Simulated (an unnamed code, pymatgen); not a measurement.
**Powder indexing, worked**

A single-phase powder gives the lines below with neutrons of λ = 1.225 Å. It contains Pb, La and Fe. Its calculated density is 9.87 g/cm³.

Calculated pattern (pymatgen): kinematic powder neutron diffraction, constant wavelength, bound coherent scattering lengths of natural elements, Lorentz factor 1/(sin² θ cos θ), nuclear scattering alone, no thermal factor. Listed are lines of intensity 0.1 or more between 0° and 55°, the first 20.

```
2θ (°)      I
11.696   17.5
17.349    7.7
23.163    5.6
23.517    2.8
24.080   70.6
26.022  100.0
32.988   90.2
33.245   73.2
33.909   38.9
35.113    8.3
35.598    2.4
37.506    3.6
40.911    4.0
41.257   51.7
42.902   37.4
45.143    1.0
47.346   47.2
48.033   41.9
48.104   23.0
48.943    4.6
```

Q: What are the crystal system, the lattice parameters and the possible space groups?

The lines index on tetragonal axes, where 1/d² = (h² + k²)/a² + l²/c². Least squares over the listed lines gives 1/a² = 0.053716 and 1/c² = 0.006918 Å⁻².

| 2θ (°) | 1/d² obs | hkl | 1/d² calc |
| --- | --- | --- | --- |
| 11.696 | 0.02767 | 002 | 0.02767 |
| 17.349 | 0.06063 | 101 | 0.06063 |
| 23.163 | 0.10744 | 110 | 0.10743 |
| 23.517 | 0.11070 | 004 | 0.11069 |
| 24.080 | 0.11598 | 103 | 0.11598 |
| 26.022 | 0.13511 | 112 | 0.13511 |
| 32.988 | 0.21486 | 200 | 0.21487 |
| 33.245 | 0.21813 | 114 | 0.21813 |
| 33.909 | 0.22667 | 105 | 0.22668 |
| 35.113 | 0.24254 | 202 | 0.24254 |
| 35.598 | 0.24907 | 006 | 0.24906 |
| 37.506 | 0.27550 | 211 | 0.27550 |
| 40.911 | 0.32556 | 204 | 0.32556 |
| 41.257 | 0.33085 | 213 | 0.33085 |
| 42.902 | 0.35649 | 116 | 0.35650 |
| 45.143 | 0.39272 | 107 | 0.39272 |
| 47.346 | 0.42973 | 220 | 0.42973 |
| 48.033 | 0.44155 | 215 | 0.44154 |
| 48.104 | 0.44277 | 008 | 0.44278 |
| 48.943 | 0.45740 | 222 | 0.45740 |

Cell: a = 4.3147 Å, c = 12.0225 Å; volume 223.8 Å³.

All indices obey h+k+l=2n, so the lattice is body-centred (I). The space group sets no further condition on zones or rows. Absences alone leave I4, I-4, I4/m, I422, I4mm, I-4m2, I-42m and I4/mmm; intensities must choose among them.

The cell's mass is ρV/1.6605 = 1330 u, which 2 × LaFe2Pb2 (665.00 u each) matches.

The pattern was computed from this structure, LaFe₂Pb₂, I4/mmm (no. 139):

| site | atom | x | y | z |
| --- | --- | --- | --- | --- |
| 4e | Pb | 0 | 0 | 0.3759 |
| 2a | La | 0 | 0 | 0 |
| 4d | Fe | 1/2 | 0 | 1/4 |

The structure is made up (other elements in a known structure type) and was relaxed with DFT (PBEsol) in that symmetry; it need not be stable.

Wall times of the underlying runs (LaFe2Pb2), all on 4 threads of Arm Neoverse V2, shared host:

| program | run | level | atoms | k-mesh | cutoff | wall time |
| --- | --- | --- | --- | --- | --- | --- |
| pymatgen | neutron powder pattern | – | – | – | – | 1.1 s |
| unnamed code | cell relaxation | PBEsol, spin-polarised | 5 | 8×8×8 | 420 eV | 61 s |

[Logs are printed without paths, hosts, clocks, repeated set-up lines and the standing remarks that a program may print on its own settings, such as how far it seeks lower states.]

[A formula made up here can match a known compound.]
